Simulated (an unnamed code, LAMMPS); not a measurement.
# A ladder of settings on solid/liquid interface of Al, (111) (240 atoms), part 2 of 3

One fixed geometry of solid/liquid interface of Al, (111) (240 atoms) is solved on a ladder of settings. A setting counts as converged where the r.m.s. difference of forces stays under 1 % of the r.m.s. force.

unnamed code; Kohn-Sham DFT, PBE, PAW (set soft_2), plane waves.

The cell: 240 Al. The network of bonds at the start is that of the classical potential that made the cell. The host structure and its lattice constant were typed by rule, without a check against the phase diagram.

So far. Step 4 (Γ point alone): Forces differ from the reference by 87 meV/Å r.m.s., 11 % of their size, far over a tolerance of 1 %; the energy by +3.2 meV/atom and the pressure by -0.042 GPa. The setting is coarser than the default on purpose.

## 5. Cutoff 300 eV

A lower cutoff means fewer plane waves; the question is what that does to the forces. It goes from 420 to 300 eV.

input.yaml

```yaml
crystal:
  lattice:
    - [11.68423, 0.0, 0.0]
    - [0.0, 10.11884, 0.0]
    - [0.0, 0.0, 37.31181]
  atoms:
    [... the 240 atom lines of step 3 ...]
kpoints:
  mp_grid: { grid: [2, 2, 1] }
hamiltonian:
  xc: pbe
scf:
  occupations: { method: cold, width: 0.15 }
output:
  forces: true
  stress: true
  populations: intrinsic
  dos:
    method: { smearing: { sigma: 0.08 } }
    de: 0.1
    projected: { site_lists: { Al: [Al] } }
  eigenvalues: true
basis:
  ecutwfc: "300 eV"
```

Command:

```bash
> dft run input.yaml --threads 8 --pin off --max-ram 15872MiB --backend cpu --events-out ev --progress --plain --runs-dir out
```

Numbers of over 12 decimals in the logs are rounded to 6 here.

Output:

```text
Warning: basis.ecutwfc = 300 eV is below the records' recommended 420 eV, and the density's cutoff is lower with it unless basis.ecutrho_ratio is high enough to keep the records' density cutoff: compare with a run at a higher cutoff
[...]
Crystal: 240 atoms, lattice volume = 4411.407 Å³
Basis set: ecut = 300 eV, 51993 PW (Γ), exchange–correlation on 144×120×432 points (8 copies of the dense FFT grid, shifted against one another)
Bands: 600, of which v1, the nominal top of the filled ones, is band 360 counted from 1 (359 counted from 0)
Symmetry: 1 space group operations
[...]
k-points: 4
[...]
SCF iter   1: F=—  HF=-128929.685027 eV  |F-HF|=—  |Δ(HF+E_count)|=         —  Δρ=1.92e-3  dr2=1.58e0  ethr=1.77e-3  ⟨swp⟩=6.8  Hψ=13050  notcnv=0
[...]
SCF iter   8: F=-128929.700478 eV  HF=-128929.700478 eV  |F-HF|=6.97e-9  |Δ(HF+E_count)|=   3.02e-8  S|Δr|=    0.00e0  Δρ=3.93e-7  dr2=1.44e-8  ethr=1.39e-11  ⟨swp⟩=12.5  Hψ=11336  notcnv=0
SCF 1 converged in 8 iterations: F = -128929.700478 eV  dr2 = 1.44e-8
[...]
SCF converged after 8 iterations
[...]
Free energy (F): -128929.700478 eV
[...]
Internal energy: -128929.620175 eV  (E = F + TS)
E sigma→0 (E₀):  -128929.673710 eV
Entropy (-TS):   -0.080303 eV (-0.335 meV/atom)
Fermi energy:    6.721453 eV
[...]
--- Forces (eV/Å), atoms counted from 1 ---
  atom   1  Al     0.15986332    -0.47119216    -0.83070563
  atom   2  Al    -0.49815944     0.17239712    -0.16215786
  atom   3  Al     0.53265164    -0.18633635     0.34954635
  atom   4  Al    -0.16775076    -0.10689804     0.75573944
  atom   5  Al    -0.12994487    -0.20218773    -0.32228278
  atom   6  Al     0.75104120     0.29662799     0.30716842
  atom   7  Al    -0.35706771     0.35085293     1.53857696
  atom   8  Al     0.38076987     0.23770764    -0.19738487
  atom   9  Al    -0.69701998     0.13124058    -0.53527033
  atom  10  Al    -0.98758730     1.10890234    -1.22632356
  atom  11  Al     0.06684429     1.28217657     0.86488505
  atom  12  Al    -0.91657178     0.34019062     0.23969889
  atom  13  Al    -0.04472190     0.28530489     0.30391358
  atom  14  Al    -0.33085254    -0.07975417     0.26718055
[...]
atom 239  Al    -0.80189632    -0.31928279     1.33209679
  atom 240  Al     1.39253951    -0.19109932    -0.97097516
  max |Σ_I F_I| component: 1.42e-4 eV/Å
--- Stress (GPa, compression-positive) ---
        1.814693      -0.473069       0.099737
       -0.473069       3.374189      -0.468278
        0.099737      -0.468278       0.711009
  P = ⅓ Tr σ = 1.9666 GPa (19.666 kbar)
--- Band table (eV) ---
[...]
--- intrinsic populations: 240 sites ---
  site symbol       q [e]
     0     Al      3.0255
     1     Al      2.9927
     2     Al      2.9802
[...]
239     Al      3.0071
  spilling = 0.000000 (of n_electrons = 720.000000)
```

It took 4.1 min on 8 threads of Arm Neoverse V2, shared host; peak memory 12 GiB.

The program notes that the cutoff lies under the one recommended for these potentials.

Forces differ from the reference by 12 meV/Å r.m.s., 1.6 % of their size, over a tolerance of 1 %; the energy by +30 meV/atom and the pressure by +0.26 GPa. The setting is coarser than the default on purpose.

## 6. Cutoff 500 eV

A higher cutoff tests whether the basis of the reference is converged. It goes from 420 to 500 eV.

input.yaml, the sections that differ from step 5:

```yaml
output:
  forces: true
  stress: true
  populations: true
  dos:
    method: { smearing: { sigma: 0.1 } }
    de: 0.1
    projected: { site_lists: { Al: [Al] } }
  eigenvalues: true
basis:
  ecutwfc: "500 eV"
# crystal, kpoints, hamiltonian, scf: as in step 5
```

Output:

```text
projector tables: rebuilt, as memory chose (as under --projector-tables rebuilt)
[...]
Crystal: 240 atoms, lattice volume = 4411.407 Å³
Basis set: ecut = 500 eV, 112115 PW (Γ), exchange–correlation on 180×150×576 points (8 copies of the dense FFT grid, shifted against one another)
Bands: 600, of which v1, the nominal top of the filled ones, is band 360 counted from 1 (359 counted from 0)
Symmetry: 1 space group operations
[...]
k-points: 4
[...]
SCF iter   1: F=—  HF=-128936.969557 eV  |F-HF|=—  |Δ(HF+E_count)|=         —  Δρ=1.68e-3  dr2=1.57e0  ethr=1.77e-3  ⟨swp⟩=8.0  Hψ=13979  notcnv=0
[...]
SCF iter   7: F=—  HF=-128936.939701 eV  |F-HF|=—  |Δ(HF+E_count)|=   3.88e-8  S|Δr|=    0.00e0  Δρ=7.49e-7  dr2=1.61e-7  ethr=1.39e-11  ⟨swp⟩=13.0  Hψ=11956  notcnv=0
SCF iter   8: F=-128936.939701 eV  HF=-128936.939701 eV  |F-HF|=3.96e-9  |Δ(HF+E_count)|=   1.11e-9  S|Δr|=    0.00e0  Δρ=2.17e-7  dr2=7.38e-9  ethr=1.39e-11  ⟨swp⟩=3.0  Hψ=4496  notcnv=0
SCF 1 converged in 8 iterations: F = -128936.939701 eV  dr2 = 7.38e-9
[...]
SCF converged after 8 iterations
[...]
Free energy (F): -128936.939701 eV
[...]
Internal energy: -128936.858642 eV  (E = F + TS)
E sigma→0 (E₀):  -128936.912681 eV
Entropy (-TS):   -0.081059 eV (-0.338 meV/atom)
Fermi energy:    6.709027 eV
[...]
Σ components = -128936.939701   (vs F -128936.939701, Δ=0.00e0)
--- Forces (eV/Å), atoms counted from 1 ---
  atom   1  Al     0.14955969    -0.45375919    -0.82093796
  atom   2  Al    -0.48008786     0.15955525    -0.16041558
  atom   3  Al     0.52521219    -0.18460499     0.35318454
  atom   4  Al    -0.16423331    -0.10743248     0.72311883
[...]
atom 240  Al     1.38184038    -0.17929779    -0.96835755
  max |Σ_I F_I| component: 6.74e-6 eV/Å
--- Stress (GPa, compression-positive) ---
        1.549908      -0.482381       0.104057
       -0.482381       3.121760      -0.464713
        0.104057      -0.464713       0.453391
  P = ⅓ Tr σ = 1.7084 GPa (17.084 kbar)
--- Band table (eV) ---
[...]
--- Löwdin populations: 240 sites ---
  site symbol       q [e]
     0     Al      2.9839
     1     Al      2.9526
     2     Al      2.9400
[...]
239     Al      2.9692
  spilling = 0.013169 (of n_electrons = 720.000000)
```

It took 11 min on 8 threads; peak memory 13 GiB; 82 min of CPU time.

Forces differ from the reference by 0.16 meV/Å r.m.s., 0.020 % of their size, well within a tolerance of 1 %; the energy by -0.41 meV/atom.

## 7. RPW86 exchange with PBE correlation+rVV10

The model changes to rPW86 exchange with PBE correlation+rVV10: the semilocal functional is swapped along with the treatment of dispersion, so the differences belong to both.

This step: Kohn-Sham DFT, rPW86 exchange with PBE correlation+rVV10, PAW (set soft_2), plane waves (unnamed code).

input.yaml, the sections that differ from step 6:

```yaml
hamiltonian:
  xc: { exchange: rpw86, correlation: pbe }
  dispersion: rvv10
output:
  forces: true
  stress: true
  populations: true
  dos:
    method: { smearing: { sigma: 0.08 } }
    de: 0.1
    projected: { site_lists: { Al: [Al] } }
  eigenvalues: true
# crystal, kpoints, scf: as in step 6
# basis: removed
```

Output:

```text
[...]
Crystal: 240 atoms, lattice volume = 4411.407 Å³
Basis set: ecut = 420 eV, 86171 PW (Γ), exchange–correlation on 180×160×576 points (8 copies of the dense FFT grid, shifted against one another)
Bands: 600, of which v1, the nominal top of the filled ones, is band 360 counted from 1 (359 counted from 0)
Symmetry: 1 space group operations
[...]
k-points: 4
[... 2 lines on functional and potentials left out ...]
rVV10 density: all electrons in the spheres
[...]
SCF iter   1: F=—  HF=-131258.485867 eV  |F-HF|=—  |Δ(HF+E_count)|=         —  Δρ=2.27e-3  dr2=1.63e0  ethr=1.77e-3  ⟨swp⟩=18.0  Hψ=21931  notcnv=0  defer=9
[...]
SCF iter   7: F=—  HF=-131258.452058 eV  |F-HF|=—  |Δ(HF+E_count)|=   1.52e-4  S|Δr|=    0.00e0  Δρ=1.62e-6  dr2=5.51e-7  ethr=1.47e-9  ⟨swp⟩=3.0  Hψ=5636  notcnv=0  defer=2
SCF iter   8: F=-131258.452058 eV  HF=-131258.452058 eV  |F-HF|=8.67e-9  |Δ(HF+E_count)|=   1.44e-7  S|Δr|=    0.00e0  Δρ=5.76e-7  dr2=4.68e-8  ethr=1.39e-11  ⟨swp⟩=79.5  Hψ=18785  notcnv=0
SCF 1 converged in 8 iterations: F = -131258.452058 eV  dr2 = 4.68e-8
[...]
SCF converged after 8 iterations
[...]
Free energy (F): -131258.452058 eV
[...]
Internal energy: -131258.375788 eV  (E = F + TS)
E sigma→0 (E₀):  -131258.426635 eV
Entropy (-TS):   -0.076270 eV (-0.318 meV/atom)
Fermi energy:    6.689464 eV
[...]
Σ components = -131258.452058   (vs F -131258.452058, Δ=0.00e0)
--- Forces (eV/Å), atoms counted from 1 ---
  atom   1  Al     0.14157383    -0.43723602    -0.81787255
  atom   2  Al    -0.47729840     0.17169157    -0.15975991
  atom   3  Al     0.51734245    -0.17822266     0.35030175
  atom   4  Al    -0.18196330    -0.09673471     0.71492789
[...]
atom 240  Al     1.32313907    -0.15534574    -0.94609725
  max |Σ_I F_I| component: 1.05e-4 eV/Å
--- Stress (GPa, compression-positive) ---
        1.493024      -0.504225       0.108232
       -0.504225       3.047344      -0.445312
        0.108232      -0.445312       0.401968
  P = ⅓ Tr σ = 1.6474 GPa (16.474 kbar)
--- Band table (eV) ---
[...]
--- Löwdin populations: 240 sites ---
  site symbol       q [e]
     0     Al      2.9842
     1     Al      2.9527
     2     Al      2.9422
[...]
239     Al      2.9724
  spilling = 0.012710 (of n_electrons = 720.000000)
```

Run time: 8.9 min. Hardware: 8 threads; peak memory 15 GiB; 68 min of CPU time.

The program notes that it cut back its work space to fit the memory limit.

Keys that differ from the reference: hamiltonian.dispersion = "rvv10", hamiltonian.xc removed, hamiltonian.xc.correlation = "pbe" and hamiltonian.xc.exchange = "rpw86".

Forces differ from the reference by 21 meV/Å r.m.s., 2.6 % of their size; the pressure by -0.062 GPa.

## 8. Support functions medium

With localised support functions most steps grow linearly with size, though the diagonalisation grows faster unless the density matrix is cut; this run measures error and cost at this size. The level medium gives here a grid of 48×48×150 points and a radius of 3.97 Å.

This step: Kohn-Sham DFT, PBE, PAW (set soft_2), localised support functions (medium) (unnamed code).

input.yaml, the sections that differ from step 7:

```yaml
hamiltonian:
  xc: pbe
scf:
  occupations: { method: cold, width: 0.15 }
  eigensolver: { kind: { support_functions: { accuracy: medium } } }
  mixing: { beta: 0.2 }
  max_iter: 150
output:
  forces: true
  stress: true
# crystal, kpoints: as in step 7
```

Output:

```text
Warning: scf.eigensolver.kind.support_functions: disabling space-group detection — the functions' gradient is summed over unrotated k-points, so no spatial operation reduces the k-mesh or symmetrises the density; time reversal is kept, so that k and −k are solved as one point where they differ and the mesh holds both, and exact exchange and, on two spinor components, a DFT+U term hold to it where the run has them: [...]
settings of this run that can trade accuracy for cost: scf.eigensolver.kind.support_functions [...]
[...]
Crystal: 240 atoms, lattice volume = 4411.407 Å³
Basis set: ecut = 420 eV, 86171 PW (Γ), exchange–correlation on 160×144×500 points (8 copies of the dense FFT grid, shifted against one another)
Bands: 432, of which v1, the nominal top of the filled ones, is band 360 counted from 1 (359 counted from 0)
Symmetry: 1 space group operations
k-points: 4
[...]
Eigensolver: Support functions (medium, 48×48×150 points, laid for a spacing of at most 0.257060 Å, radius 3.972472 Å, 1 species' potentials softened for the grid, 1 wholly corrected for its errors in the mean over positions, 1 with the egg-box correction, energy correction by stochastic trace)
[...]
SCF iter   1: F=—  HF=-128850.186376 eV  |F-HF|=—  |Δ(HF+E_count)|=         —  Δρ=2.01e-2  dr2=1.39e2  ethr=1.00e-1
[...]
SCF iter  11: F=—  HF=-128936.911906 eV  |F-HF|=—  |Δ(HF+E_count)|=   3.97e-3  S|Δr|=    0.00e0  Δρ=7.39e-6  dr2=6.05e-6  ethr=1.26e-8  κ⁻¹=2.6e-8(r=7)
SCF iter  12: F=-128936.915280 eV  HF=-128936.915281 eV  |F-HF|=1.71e-6  |Δ(HF+E_count)|=   3.37e-3  S|Δr|=    0.00e0  Δρ=5.81e-6  dr2=2.39e-6  ethr=8.41e-10
SCF 1 converged in 12 iterations: F = -128936.984948 eV  dr2 = 2.39e-6
[...]
SCF converged after 12 iterations
[...]
Free energy (F): -128936.984948 eV
[...]
Internal energy: -128936.904641 eV  (E = F + TS)
E sigma→0 (E₀):  -128936.958179 eV
Entropy (-TS):   -0.080306 eV (-0.335 meV/atom)
Fermi energy:    6.709484 eV
[...]
Σ components = -128936.984948   (vs F -128936.984948, Δ=0.00e0)
--- Forces (eV/Å), atoms counted from 1 ---
  atom   1  Al     0.14933949    -0.45361273    -0.82083226
  atom   2  Al    -0.47996565     0.15957234    -0.16030545
  atom   3  Al     0.52512894    -0.18482959     0.35409204
  atom   4  Al    -0.16377864    -0.10722218     0.72311421
[...]
atom 240  Al     1.38132803    -0.17921579    -0.96807557
  max |Σ_I F_I| component: 3.18e-3 eV/Å
--- Stress (GPa, compression-positive) ---
        1.550179      -0.482655       0.104002
       -0.482655       3.123671      -0.464651
        0.104002      -0.464650       0.453502
  P = ⅓ Tr σ = 1.7091 GPa (17.091 kbar)
--- Band table (eV) ---
[...]
guard bands above this table: 48 of the run's 432 bands (output.publish_guard_bands: true publishes all)
[...]
```

The job ended after 93 s (8 threads; peak memory 4.5 GiB; 12 min of CPU time).

The program notes that the band table was not solved further than the SCF left it and it switched symmetry off.

Keys that differ from the reference: support_functions.accuracy = "medium", scf.max_iter = 150 and scf.mixing.beta = 0.2.

Forces differ from the reference by 0.35 meV/Å r.m.s., 0.044 % of their size, well within a tolerance of 1 %; the energy by -0.60 meV/atom.

## 9. Support functions low

The level low is asked for. Here it resolves to the same grid and radius as in the run with support functions medium, so the basis is not new.

This step: Kohn-Sham DFT, PBE, PAW (set soft_2), localised support functions (low) (unnamed code).

input.yaml, the sections that differ from step 8:

```yaml
scf:
  occupations: { method: cold, width: 0.15 }
  eigensolver: { kind: { support_functions: { accuracy: low } } }
  mixing: { beta: 0.2 }
  max_iter: 150
# crystal, kpoints, hamiltonian, output: as in step 8
```

Output:

```text
[...]
Crystal: 240 atoms, lattice volume = 4411.407 Å³
Basis set: ecut = 420 eV, 86171 PW (Γ), exchange–correlation on 160×144×500 points (8 copies of the dense FFT grid, shifted against one another)
Bands: 432, of which v1, the nominal top of the filled ones, is band 360 counted from 1 (359 counted from 0)
Symmetry: 1 space group operations
k-points: 4
[...]
Eigensolver: Support functions (low, 48×48×150 points, laid for a spacing of at most 0.257060 Å, radius 3.972472 Å, 1 species' potentials softened for the grid, 1 wholly corrected for its errors in the mean over positions, 1 with the egg-box correction, energy correction by stochastic trace)
[...]
SCF iter   1: F=—  HF=-128850.186376 eV  |F-HF|=—  |Δ(HF+E_count)|=         —  Δρ=2.01e-2  dr2=1.39e2  ethr=1.00e-1
[...]
SCF iter  10: F=—  HF=-128936.907936 eV  |F-HF|=—  |Δ(HF+E_count)|=   4.90e-3  S|Δr|=    0.00e0  Δρ=2.92e-5  dr2=9.32e-5  ethr=1.26e-8  κ⁻¹=5.2e-9(r=7)
SCF iter  11: F=-128936.911903 eV  HF=-128936.911906 eV  |F-HF|=3.06e-6  |Δ(HF+E_count)|=   3.97e-3  S|Δr|=    0.00e0  Δρ=7.39e-6  dr2=6.05e-6  ethr=1.26e-8
SCF 1 converged in 11 iterations: F = -128936.984928 eV  dr2 = 6.05e-6
[...]
SCF converged after 11 iterations
[...]
Free energy (F): -128936.984928 eV
[...]
Internal energy: -128936.904646 eV  (E = F + TS)
E sigma→0 (E₀):  -128936.958167 eV
Entropy (-TS):   -0.080282 eV (-0.335 meV/atom)
Fermi energy:    6.709488 eV
[...]
Σ components = -128936.984928   (vs F -128936.984928, Δ=0.00e0)
--- Forces (eV/Å), atoms counted from 1 ---
  atom   1  Al     0.14924098    -0.45353462    -0.82084261
  atom   2  Al    -0.47992180     0.15960663    -0.16028682
  atom   3  Al     0.52509229    -0.18482864     0.35413989
  atom   4  Al    -0.16379923    -0.10724634     0.72308954
[...]
atom 240  Al     1.38119687    -0.17919286    -0.96800119
  max |Σ_I F_I| component: 3.40e-3 eV/Å
--- Stress (GPa, compression-positive) ---
        1.550198      -0.482631       0.104010
       -0.482631       3.123676      -0.464629
        0.104010      -0.464628       0.453521
  P = ⅓ Tr σ = 1.7091 GPa (17.091 kbar)
--- Band table (eV) ---
[...]
```

It took 87 s on 8 threads; peak memory 4.5 GiB.

Keys that differ from the reference: support_functions.accuracy = "low", scf.max_iter = 150 and scf.mixing.beta = 0.2.

Forces differ from the reference by 0.38 meV/Å r.m.s., 0.047 % of their size, well within a tolerance of 1 %; the energy by -0.60 meV/atom.

## 10. What each setting buys

Each row is set against the plane-wave reference (Kohn-Sham DFT, PBE, PAW (set soft_2), plane waves; r.m.s. force component 0.805 eV/Å). Energies are set beside the reference only for runs with its functional, potentials and electron count. The program adds a Pulay correction for the finite basis to its stress, so pressure follows the cutoff otherwise than in a code without one. Times are for 8 threads of Arm Neoverse V2, shared host. The reference's time includes the DOS and grids, which some other runs skip.

```csv
run,"Δ force, r.m.s. (meV/Å)",share of r.m.s. force (%),Δ energy (meV/atom),Δ pressure (GPa),cycles,time,host memory (GiB)
reference,-,-,-,-,8,9.4 min,14
Γ point alone,87.2,10.8,3.24,-0.0422,8,60 s,6.3
cutoff 300 eV,12.5,1.55,29.8,0.257,8,4.1 min,12
cutoff 500 eV,0.163,0.0202,-0.408,-0.0012,8,11 min,13
rPW86 exchange with PBE correlation+rVV10,21.1,2.63,-,-0.0621,8,8.9 min,15
support functions medium,0.351,0.0437,-0.597,-4.0e-4,12,93 s,4.5
support functions low,0.379,0.0471,-0.597,-4.0e-4,11,87 s,4.5
```

(Continued in part 3 of 3.)

[Logs are printed without paths, hosts, clocks, repeated set-up lines and the standing remarks that a program may print on its own settings, such as how far it seeks lower states.]

[Hosts, paths, dates, database ids (printed as entryN), source tags and the programs' standing remarks are cut or masked in the printed files.]
